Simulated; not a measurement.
## Quasiparticle gap of PtSe2/PtSe2 (1T multilayer)

How far does one-shot GW move the LDA gap of PtSe2/PtSe2 (1T multilayer)?

Main program and level: unnamed code; LDA, then G0W0 on it, plane waves, PAW.

### Step 1. Set-up

The cell holds 6 atoms: 2 Pt and 4 Se. Cell: a = 3.750 Å, b = 3.750 Å, c = 43.900 Å, α = 90.0°, β = 90.0°, γ = 120.0°. Regions: layer 1 (PtSe2), 3 atoms (1 Pt and 2 Se); layer 2 (PtSe2), 3 atoms (1 Pt and 2 Se). Vacuum lies along c.

The start is a generated structure, not a measured one. Spin-orbit coupling is left out unless a step names it. The default PAW set here is soft_2. Its files were made with PBE. The Coulomb interaction is cut off across the vacuum.

### Step 2. Relaxation

A relaxation at this level of theory: leftover forces would pass straight into the levels.

This step: DFT, LDA, plane waves, PAW.

Contents of input.yaml:

```yaml
crystal:
  lattice:
    - [3.75, 0.0, 0.0]
    - [-1.875, 3.2475952642, 0.0]
    - [0.0, 0.0, 43.9]
  atoms:
    - { symbol: Pt, position: [0.0, 0.0, 0.4348519362] }
    - { symbol: Se, position: [0.3333333333, 0.6666666667, 0.4646924829] }
    - { symbol: Se, position: [0.6666666667, 0.3333333333, 0.4050113895] }
    - { symbol: Pt, position: [0.0, 0.0, 0.5651480638] }
    - { symbol: Se, position: [0.3333333333, 0.6666666667, 0.5949886105] }
    - { symbol: Se, position: [0.6666666667, 0.3333333333, 0.5353075171] }
  periodic: [true, true, false]
kpoints:
  mp_grid: { grid: [6, 6, 1] }
hamiltonian:
  xc: lda
scf:
  occupations: { method: fermi_dirac, width: 0.02 }
relax:
  f_tol: 0.01
  max_steps: 100
  cell: {}
```

Started as:

```console
> dft run input.yaml --threads 3 --pin off --max-ram 92160MiB --backend cuda --events-out ev --progress --plain --runs-dir out --devices 1 --max-vram 13GiB
```

Numbers of over 12 decimals in the logs are rounded to 6 here.

Log:

```text
GPUs: using 1 of 1 available (devices: 1).
Engine: dft, x86_64-unknown-linux-gnu
Pseudopotentials: kind: paw
Pseudopotential: Pt, paw, valence charge 18, recommended cutoff 420 eV (normal), Pt.paw
Pseudopotential: Se, paw, valence charge 16, recommended cutoff 420 eV (normal), Se.paw
Functional definition: SPW92
  exchange = slater_x
  correlation = pw_c
device memory: the entry about to start is reckoned to put 4.8 GiB on a device that reports 41.0 GiB free (of which the cap on the GPU budget leaves the run 13.0 GiB)
GPU FFT provider: cuFFT
GPU libraries: cuBLAS 13.8.2, cuFFT 12.4.0, cuSOLVER 12.3.4
Crystal: 6 atoms, lattice volume = 534.635 Å³
Basis set: ecut = 420 eV, 10527 PW (Γ)
Bands: 60, of which v1, the nominal top of the filled ones, is band 50 counted from 1 (49 counted from 0)
Symmetry: 12 space group operations
Space group: P-3m1 (ITA 164), of the structure as read, at distance tolerance 8.1e-5 Å
k-points: 7 of 36
Non-local potential: Pt, projectors of the file, l = 0: 3, l = 1: 2, l = 2: 2, l = 3: 1
Non-local potential: Se, projectors of the file, l = 0: 2, l = 1: 2, l = 2: 3, l = 3: 1
PAW form: soft (Blöchl's): semilocal exchange-correlation on the pseudo side does not see the compensation charge
PAW frozen core: Pt, regenerated for the run's functional, and the local potential with it (the file was generated under x = pbe(κ = 0.804, μ = 0.219515), c = pbe(β = 0.066725))
PAW frozen core: Se, regenerated for the run's functional, and the local potential with it (the file was generated under x = pbe(κ = 0.804, μ = 0.219515), c = pbe(β = 0.066725))
PAW one-centre angular grid: Pt, 590 points (default); XC on 64 Gauss nodes
PAW one-centre angular grid: Se, 590 points (default); XC on 64 Gauss nodes
Initial density: superposition of atomic densities (neutral atoms: chi_scale 0, normalization atom), corrected by the library's trained network
Initial wavefunctions: pseudopotential atomic-orbital guess
GPU buffer pool allocated for 218700 grid points (all kernels)
GPU transforms: local potential and band sums: pruned to the plane-wave sphere, on 25×25×300
Functional: x = slater, c = lda
SCF iter   1: F=—  HF=-46025.028227 eV  |F-HF|=—  |Δ(HF+E_count)|=         —  Δρ=2.56e-3  dr2=2.61e-2  ethr=1.77e-3  ⟨swp⟩=13.9  Hψ=2252  notcnv=0
preconditioner: auto → Resta (q_TF=auto, 2.063 Å⁻¹)  ε∞=2.3  [insulator: Δε(μ)=1.018 eV  Ē_g=9.400 eV  σ=0.020 eV  W_gap=1.00  n_scr=94 (ndim 8)  ℏωp=10.7 eV  f_vac=0.734  D(μ)=0.00/eV (n_scr^D=0)  ε∞_Penn≈2.3  vacuum switching on, ρ_ref=6.4e-3 e/Å³]
SCF iter   2: F=—  HF=-46025.012852 eV  |F-HF|=—  |Δ(HF+E_count)|=   1.54e-2  Δρ=1.57e-3  dr2=4.91e-2  ethr=2.61e-5  ⟨swp⟩=4.1  Hψ=1097  notcnv=0  defer=38
SCF iter   3: F=—  HF=-46025.011440 eV  |F-HF|=—  |Δ(HF+E_count)|=   1.41e-3  Δρ=1.12e-3  dr2=3.36e-2  ethr=2.61e-5  ⟨swp⟩=3.4  Hψ=583  notcnv=0  defer=38
SCF iter   4: F=—  HF=-46025.009555 eV  |F-HF|=—  |Δ(HF+E_count)|=   1.88e-3  Δρ=6.41e-4  dr2=3.24e-3  ethr=2.61e-5  ⟨swp⟩=2.6  Hψ=510  notcnv=0  defer=38
SCF iter   5: F=—  HF=-46025.009250 eV  |F-HF|=—  |Δ(HF+E_count)|=   3.06e-4  Δρ=2.27e-4  dr2=3.38e-4  ethr=3.24e-6  ⟨swp⟩=2.1  Hψ=546  notcnv=0  defer=38
SCF iter   6: F=—  HF=-46025.008846 eV  |F-HF|=—  |Δ(HF+E_count)|=   4.04e-4  Δρ=4.15e-5  dr2=6.44e-6  ethr=3.38e-7  ⟨swp⟩=3.0  Hψ=597  notcnv=0  defer=38
SCF iter   7: F=—  HF=-46025.009144 eV  |F-HF|=—  |Δ(HF+E_count)|=   2.98e-4  Δρ=7.62e-6  dr2=3.37e-7  ethr=6.44e-9  ⟨swp⟩=3.3  Hψ=871  notcnv=0  defer=38
SCF iter   8: F=-46025.009144 eV  HF=-46025.009144 eV  |F-HF|=4.67e-9  |Δ(HF+E_count)|=   1.56e-7  Δρ=1.75e-6  dr2=2.44e-8  ethr=1.00e-10  ⟨swp⟩=6.9  Hψ=1773  notcnv=0
SCF 1 converged in 8 iterations: F = -46025.009144 eV  dr2 = 2.44e-8
  greatest PAW one-centre occupation: 1.000 electrons in one spin orbital (limit 2), on the Se atom at site 4 (counted from 0), in its partial waves of l = 2
relax step   1: F+E_penalty+E_count = -46025.00914442 eV  Δ(F+E_penalty+E_count) = +0.000e0 eV  max|allowed force component| = 6.776e-1 eV/Å  Δτ_max = 0.0000 Å  P = -7.351 N/m  Ω = 534.635 Å³  fix = [c, alpha, beta]  reactions: c -0.000 N/m  (8 SCF iters, dr2 threshold 1.00e-7 eV, accepted)
[... from here on, the SCF cycles and remarks between the steps are left out ...]
relax step   2: F+E_penalty+E_count = -46025.11785754 eV  Δ(F+E_penalty+E_count) = -1.087e-1 eV  max|allowed force component| = 6.976e-1 eV/Å  Δτ_max = 0.1923 Å  P = +3.934 N/m  Ω = 514.510 Å³  energy of the carried Pulay correction = +1.104e-3 eV  fix = [c, alpha, beta]  reactions: c +0.000 N/m  (9 SCF iters, dr2 threshold 6.00e-7 eV, accepted)
relax step   3: F+E_penalty+E_count = -46025.23341495 eV  Δ(F+E_penalty+E_count) = -1.156e-1 eV  max|allowed force component| = 1.619e-1 eV/Å  Δτ_max = 0.1916 Å  P = +0.429 N/m  Ω = 513.978 Å³  energy of the carried Pulay correction = +1.134e-3 eV  fix = [c, alpha, beta]  reactions: c +0.000 N/m  (8 SCF iters, dr2 threshold 6.00e-7 eV, accepted)
relax step   4: F+E_penalty+E_count = -46025.27647927 eV  Δ(F+E_penalty+E_count) = -4.306e-2 eV  max|allowed force component| = 2.128e-1 eV/Å  Δτ_max = 0.1968 Å  P = +0.627 N/m  Ω = 516.035 Å³  energy of the carried Pulay correction = +1.019e-3 eV  fix = [c, alpha, beta]  reactions: c +0.000 N/m  (9 SCF iters, dr2 threshold 6.00e-7 eV, accepted)
relax step   5: F+E_penalty+E_count = -46025.28588607 eV  Δ(F+E_penalty+E_count) = -9.407e-3 eV  max|allowed force component| = 8.132e-3 eV/Å  Δτ_max = 0.0216 Å  P = +0.127 N/m  Ω = 521.408 Å³  energy of the carried Pulay correction = +7.207e-4 eV  fix = [c, alpha, beta]  reactions: c +0.000 N/m  (7 SCF iters, dr2 threshold 6.00e-7 eV, accepted)
relax step   6: F+E_penalty+E_count = -46025.28590068 eV  Δ(F+E_penalty+E_count) = -1.461e-5 eV  max|allowed force component| = 2.271e-2 eV/Å  Δτ_max = 0.0285 Å  P = +0.003 N/m  Ω = 522.980 Å³  energy of the carried Pulay correction = +6.341e-4 eV  fix = [c, alpha, beta]  reactions: c +0.000 N/m  (9 SCF iters, dr2 threshold 1.20e-8 eV, accepted)
relax step   7: F+E_penalty+E_count = -46025.28618380 eV  Δ(F+E_penalty+E_count) = -2.831e-4 eV  max|allowed force component| = 4.696e-3 eV/Å  Δτ_max = 0.0108 Å  P = +0.001 N/m  Ω = 522.616 Å³  energy of the carried Pulay correction = +6.541e-4 eV  fix = [c, alpha, beta]  reactions: c +0.000 N/m  (8 SCF iters, dr2 threshold 3.22e-8 eV, accepted)
relax step   8: F+E_penalty+E_count = -46025.28549785 eV  Δ(F+E_penalty+E_count) = +6.860e-4 eV  max|allowed force component| = 4.692e-3 eV/Å  Δτ_max = 0.0000 Å  P = +0.003 N/m  Ω = 522.616 Å³  fix = [c, alpha, beta]  reactions: c +0.000 N/m  stress off target by 2.96e-3 N/m on what of the cell is left free  SCF on the basis re-selected at this cell (its energy is not comparable with the rows above)  (8 SCF iters)
basis re-selected at this cell: Δ(F+E_penalty+E_count) = +6.860e-4 eV, ΔP = +0.002 N/m vs the last step (what re-selecting the basis moved, of the pressure what is left beyond the Pulay correction that the steps carried, after the strain that the cell walked since its last selection, with what the two solves' SCF thresholds leave and, on support functions, any second-order correction that the steps lacked; it is no measure of the basis error at this ecutwfc). The dense FFT grid was sized anew with the basis: this SCF ran on 25×25×300 points, the steps before it on 27×27×300, so part of this shift can come from that change (see relax.cell in the input reference). [rest of the remark cut]
SCF converged after 8 iterations
Free energy (F): -46025.285498 eV
Harris-Foulkes:  -46025.285498 eV  (|F-HF|=4.00e-10)
Internal energy: -46025.285498 eV  (E = F + TS)
E sigma→0 (E₀):  -46025.285498 eV
Entropy (-TS):   -0.000000 eV (-0.000 meV/atom)
Fermi energy:    -4.930783 eV
--- Per-component energies (eV) ---
  E_band       = -3745.532726
  E_kinetic    = 1755.492050
  E_local      = -616708.017895  (includes V_loc(G=0)·N_el)
  E_nonlocal   = -1940.007928
  E_hartree    = 306945.444944
  E_xc         = -936.875693
  E_vxc        = -1001.741650  (∫ρ·V_xc dr)
  E_paw        = -25666.238631  (= ΣΔE_a)
  E_vpaw       = 257.855908  (= ΣTr[D̂ρ^β])
  E_aug_tail   = -0.002048  (compensation charges beyond the density's cutoff)
  E_ewald      = 290515.122515
  E_core_change = 9.797188  (= ΣΔE_core)
  E_smearing   = -0.000000  (= −TS)
  E_closure    = 0.000000  (closes the sum)
  Σ components = -46025.285498   (vs F -46025.285498, Δ=0.00e0)
--- Forces (eV/Å), atoms counted from 1 ---
  atom   1  Pt     0.00000000     0.00000000    -0.00469154
  atom   2  Se    -0.00000000     0.00000000     0.00138521
  atom   3  Se     0.00000000    -0.00000000     0.00065263
  atom   4  Pt     0.00000000    -0.00000000     0.00469154
  atom   5  Se    -0.00000000     0.00000000    -0.00065263
  atom   6  Se     0.00000000    -0.00000000    -0.00138521
  max |Σ_I F_I| component: 4.63e-18 eV/Å
--- 2D stress c σ (N/m, compression-positive) ---
        0.002963      -0.000000       0.000000
        0.000000       0.002963       0.000000
        0.000000       0.000000       0.000000
  P = ½ c Tr σ = 0.0030 N/m
--- Band table (eV; the first three rows and the last of 7) ---
  k-point 0: bands = [... 46 lower, -6.3818, -5.9795, -5.9795, -5.2288, -3.3240, -3.3240, -2.6765, -2.6765, ... 6 higher]
  k-point 1: bands = [... 46 lower, -6.4309, -6.1209, -6.0142, -5.3951, -4.1480, -3.7810, -3.7124, -2.9235, ... 6 higher]
  k-point 2: bands = [... 46 lower, -7.1798, -6.9898, -6.7792, -5.9649, -4.5411, -3.8056, -3.5275, -2.8940, ... 6 higher]
  k-point 6: bands = [... 46 lower, -7.3046, -7.3046, -6.8054, -6.8054, -4.6037, -4.6037, -3.2886, -3.2886, ... 6 higher]
  the weakly bound empty levels are not read free of the cell's end (no_gap_told)
--- Relaxed structure (7 steps of the walk, 7 accepted, 1 SCFs on fresh bases) ---
  F+E_penalty+E_count = -46025.28549785 eV   max|allowed force component| = 4.692e-3 eV/Å   (the final SCF, on the basis selected at the relaxed cell)
  cell:  # Å, volume = 522.6160 Å³
    - [3.707608, 0.0, 0]
    - [-1.853804, 3.210882, 0]
    - [0, 0, 43.9]
  atoms:
    - { symbol: Pt, position: [1.917412968948353e-17, 5.478322768423855e-18, 0.445803] }
    - { symbol: Se, position: [0.333333, 0.666667, 0.474505] }
    - { symbol: Se, position: [0.666667, 0.333333, 0.416469] }
    - { symbol: Pt, position: [-1.9174129689483533e-17, -5.478322768423855e-18, 0.554197] }
    - { symbol: Se, position: [0.333333, 0.666667, 0.583531] }
    - { symbol: Se, position: [0.666667, 0.333333, 0.525495] }
```

It took 35 s on 1 × NVIDIA H100 80GB HBM3 (shared by 6 runs) with 3 threads of AMD EPYC 7R13 (Zen 3), shared host; peak memory 1 GiB.

The steps of the relaxation:

```tsv
step	energy less that of the first step (eV)	largest force component (eV/Å)	volume (Å³)
1	0.0000	0.6776	534.64
2	-0.1087	0.6976	514.51
3	-0.2243	0.1619	513.98
4	-0.2673	0.2128	516.04
5	-0.2767	0.0081	521.41
6	-0.2768	0.0227	522.98
7	-0.2770	0.0047	522.62
8*	-0.2764	0.0047	522.62
```

Relaxation steps marked * repeat the geometry before them on a plane-wave basis chosen anew for their cell, so energy and pressure can jump there.

Forces are held to the 12 operations that the run works with; a distortion that breaks them can't arise in this run.

```tsv
cell as run	before	after	change
a (Å)	3.750	3.708	-1.1 %
b (Å)	3.750	3.708	-1.1 %
```

The atoms that moved most (Å, along periodic axes as changes of fractional coordinates times the final cell, across vacuum about the mean position):

```tsv
atom	dx	dy	dz	length
Se5	0.000	0.000	-0.503	0.503
Se3	0.000	0.000	0.503	0.503
Pt1	0.000	0.000	0.481	0.481
Pt4	0.000	0.000	-0.481	0.481
Se6	0.000	0.000	-0.431	0.431
Se2	0.000	0.000	0.431	0.431
```

The relaxed structure:

```xyz
6
Lattice="3.7076 0.0000 0.0000 -1.8538 3.2109 0.0000 0.0000 0.0000 43.9000" Properties=species:S:1:pos:R:3
Pt    0.0000    0.0000   19.5708
Se    0.0000    2.1406   20.8308
Se    1.8538    1.0703   18.2830
Pt    0.0000    0.0000   24.3292
Se    0.0000    2.1406   25.6170
Se    1.8538    1.0703   23.0692
```

### Step 3. Bands along the symmetry lines

Levels along a band path, at the cheap level, show where the edges lie and whether the meshes to come will hold them.

The cell differs from the one that the last finished run ended in (c 43.900 → 37.900 Å).

Contents of input.yaml:

```yaml
crystal:
  lattice:
    - [3.707607627, 0.0, 0.0]
    - [-1.8538038135, 3.2108823923, 0.0]
    - [0.0, 0.0, 37.9]
  atoms:
    - { symbol: Pt, position: [0.0, 0.0, 0.4372229916] }
    - { symbol: Se, position: [0.3333333333, 0.6666666667, 0.4704686262] }
    - { symbol: Se, position: [0.6666666667, 0.3333333333, 0.4032455286] }
    - { symbol: Pt, position: [0.0, 0.0, 0.5627770084] }
    - { symbol: Se, position: [0.3333333333, 0.6666666667, 0.5967544714] }
    - { symbol: Se, position: [0.6666666667, 0.3333333333, 0.5295313738] }
  periodic: [true, true, false]
kpoints:
  mp_grid: { grid: [6, 6, 1] }
  band_path:
    path:
      - [0, 0, 0]
      - [0.5, 0, 0]
      - [0.3333333333333, 0.3333333333333, 0]
      - [0, 0, 0]
    npoints: 10
hamiltonian:
  xc: lda
scf:
  occupations: { method: fermi_dirac, width: 0.02 }
  n_extra_bands: 6
output:
  eigenvalues: true
  forces: true
  stress: true
  write_density: true
  write_potential: true
  elf: true
  volumetric_format: npy
```

Log:

```text
[...]
GPUs: using 1 of 1 available (devices: 1).
[...]
GPU FFT provider: cuFFT
GPU libraries: cuBLAS 13.8.2, cuFFT 12.4.0, cuSOLVER 12.3.4
Crystal: 6 atoms, lattice volume = 451.188 Å³
Basis set: ecut = 420 eV, 8827 PW (Γ)
Bands: 56, of which v1, the nominal top of the filled ones, is band 50 counted from 1 (49 counted from 0)
Symmetry: 12 space group operations
[...]
k-points: 7 of 36
[...]
GPU buffer pool allocated for 160000 grid points (all kernels)
[...]
SCF iter   1: F=—  HF=-46025.308550 eV  |F-HF|=—  |Δ(HF+E_count)|=         —  Δρ=3.03e-3  dr2=8.88e-2  ethr=1.77e-3  ⟨swp⟩=14.3  Hψ=2306  notcnv=0
[...]
SCF iter   8: F=-46025.285541 eV  HF=-46025.285541 eV  |F-HF|=1.18e-8  |Δ(HF+E_count)|=   1.91e-7  Δρ=2.94e-6  dr2=5.90e-8  ethr=1.00e-10  ⟨swp⟩=23.7  Hψ=4408  notcnv=0
SCF 1 converged in 8 iterations: F = -46025.285541 eV  dr2 = 5.90e-8
[...]
NSCF: frozen V_eff on 31 k-points
WARN: The output density's exchange-correlation potential varies sharply where the density is thin. Do not read a vacuum level from v_tot or v_xc, or from such a field of the output density. On a cell that repeats whose density bears no net charge and no dipole along the vacuum's axis use v_es (v_loc + v_h of the components); under efield.dipole_correction with no amplitude use v_es + v_field, which holds any externa [...]
SCF converged after 8 iterations
Free energy (F): -46025.285541 eV
[...]
Internal energy: -46025.285541 eV  (E = F + TS)
E sigma→0 (E₀):  -46025.285541 eV
Entropy (-TS):   -0.000000 eV (-0.000 meV/atom)
Fermi energy:    -4.930615 eV
[...]
--- Forces (eV/Å), atoms counted from 1 ---
  atom   1  Pt     0.00000000     0.00000000    -0.00465263
  atom   2  Se     0.00000000     0.00000000     0.00125371
  atom   3  Se    -0.00000000    -0.00000000     0.00078154
  atom   4  Pt     0.00000000    -0.00000000     0.00465263
  atom   5  Se    -0.00000000     0.00000000    -0.00078154
  atom   6  Se     0.00000000    -0.00000000    -0.00125371
  max |Σ_I F_I| component: 1.04e-17 eV/Å
--- 2D stress c σ (N/m, compression-positive) ---
        0.002860      -0.000000       0.000000
       -0.000000       0.002860       0.000000
        0.000000       0.000000       0.000000
  P = ½ c Tr σ = 0.0029 N/m
--- Band table (eV; the first three rows and the last of 7) ---
  k-point 0: bands = [... 46 lower, -6.3817, -5.9793, -5.9793, -5.2287, -3.3238, -3.3238, -2.6763, -2.6763, ... 2 higher]
  k-point 1: bands = [... 46 lower, -6.4308, -6.1208, -6.0140, -5.3949, -4.1478, -3.7808, -3.7122, -2.9234, ... 2 higher]
  k-point 2: bands = [... 46 lower, -7.1796, -6.9896, -6.7790, -5.9648, -4.5409, -3.8055, -3.5273, -2.8938, ... 2 higher]
  k-point 6: bands = [... 46 lower, -7.3044, -7.3044, -6.8052, -6.8052, -4.6035, -4.6035, -3.2884, -3.2884, ... 2 higher]
```

Run time: 16 s. Hardware: 1 × NVIDIA H100 80GB HBM3 (shared by 6 runs) with 3 threads; peak memory 1 GiB; 19 s of CPU time.

Numbers from this step:

* filled bands: 50
* gap: 0.1466 eV
* valence top at: k = (0.100, 0.000, 0.000)
* conduction bottom at: k = (0.250, 0.000, 0.000)
* least direct gap: 0.7458 eV
* cell height: 37.9 Å
* thickness between outer atoms: 7.334 Å
* ionisation potential (top face): 4.945 eV
* electron affinity (top face): 4.798 eV

The gap is indirect, with the least direct gap 0.60 eV higher.

Electronic bands along the path, in eV, zero at the top of the highest nominally filled band:

```tsv
point	band 47	band 48	band 49	band 50	band 51	band 52	band 53	band 54
Γ	-1.44	-1.03	-1.03	-0.28	1.62	1.62	2.27	2.27
halfway	-1.81	-1.42	-1.33	-0.79	0.15	1.12	1.36	1.97
M	-3.07	-2.87	-2.83	-1.74	1.03	1.22	1.67	2.21
halfway	-2.75	-2.38	-2.04	-1.64	0.69	0.91	1.22	1.95
K	-2.36	-2.36	-1.86	-1.86	0.34	0.34	1.66	1.66
halfway	-1.69	-1.56	-1.50	-0.81	0.46	0.84	0.87	1.86
Γ	-1.44	-1.03	-1.03	-0.28	1.62	1.62	2.27	2.27
```

Valence density in the ca plane at fractional y = 0.000, with atoms of Pt within 0.2 Å of it. It is the smooth field of the valence electrons, not physical close to the nuclei.

Values in units of 1e0 e/Å³, 6 rows by 16 columns, each cell a mean:
```
0.0 0.0 0.0 0.0 0.0 0.0 0.0 0.2 5.0 3.7 0.2 0.0 0.5 6.4 2.1 0.1
0.0 0.0 0.0 0.0 0.0 0.0 0.0 0.2 0.8 0.6 0.2 0.1 0.3 0.9 0.5 0.1
0.0 0.0 0.0 0.0 0.0 0.0 0.1 0.3 0.3 0.3 0.3 0.2 0.3 0.2 0.3 0.2
0.0 0.0 0.0 0.0 0.0 0.0 0.1 0.3 0.3 0.3 0.3 0.2 0.3 0.3 0.3 0.2
0.0 0.0 0.0 0.0 0.0 0.0 0.0 0.2 1.5 1.2 0.2 0.1 0.3 1.9 0.7 0.1
0.0 0.0 0.0 0.0 0.0 0.0 0.0 0.3 6.6 4.9 0.2 0.0 0.7 8.4 2.8 0.1
```
Columns run along c (16.0 Å, from fractional 0.21 to 0.63 of the cell), rows up along a (3.7 Å). Atoms in or near the plane, at fractional coordinates: Pt at (0.44, 0.00), Pt at (0.56, 0.00).

Electrostatic potential energy in the ca plane at fractional y = 0.000, with atoms of Pt within 0.2 Å of it. With pseudopotentials it is smooth inside the atoms' cores, unlike the true potential.

Ten even steps from '0' (-70 eV) to '9' (0 eV), each cell a mean:
```
99999999999999999999983000389999998400038999
99999999999999999999997323699999999732368999
99999999999999999999998877899999999887789999
99999999999999999999989999989999998999999999
99999999999999999999889999988999988899998899
99999999999999999999889999988999988999998899
99999999999999999999999888999999999988899999
99999999999999999999998645899999999864579999
99999999999999999999985101589999998510048999
99999999999999999999983000289999998300027999
```
Columns run along c (16.0 Å, from fractional 0.21 to 0.63 of the cell; values clipped at the 3rd and 97th percentile), rows up along a (3.7 Å). Atoms in or near the plane, at fractional coordinates: Pt at (0.44, 0.00), Pt at (0.56, 0.00).

[end of part 1 of 2]

[Paths, hosts, dates, memory and timing lines, banners, echoed tables and standing remarks are left out of the program output.]

[Logs are printed without paths, hosts, clocks, repeated set-up lines and the standing remarks that a program may print on its own settings, such as how far it seeks lower states.]

[Runs of the session that timed out or met a known fault of the program may be left out.]

[Cells called generated may have been cut or substituted from an entry of the Crystallography Open Database or the Materials Project.]

[Hosts, paths, dates, database ids (printed as entryN), source tags and the programs' standing remarks are cut or masked in the printed files.]
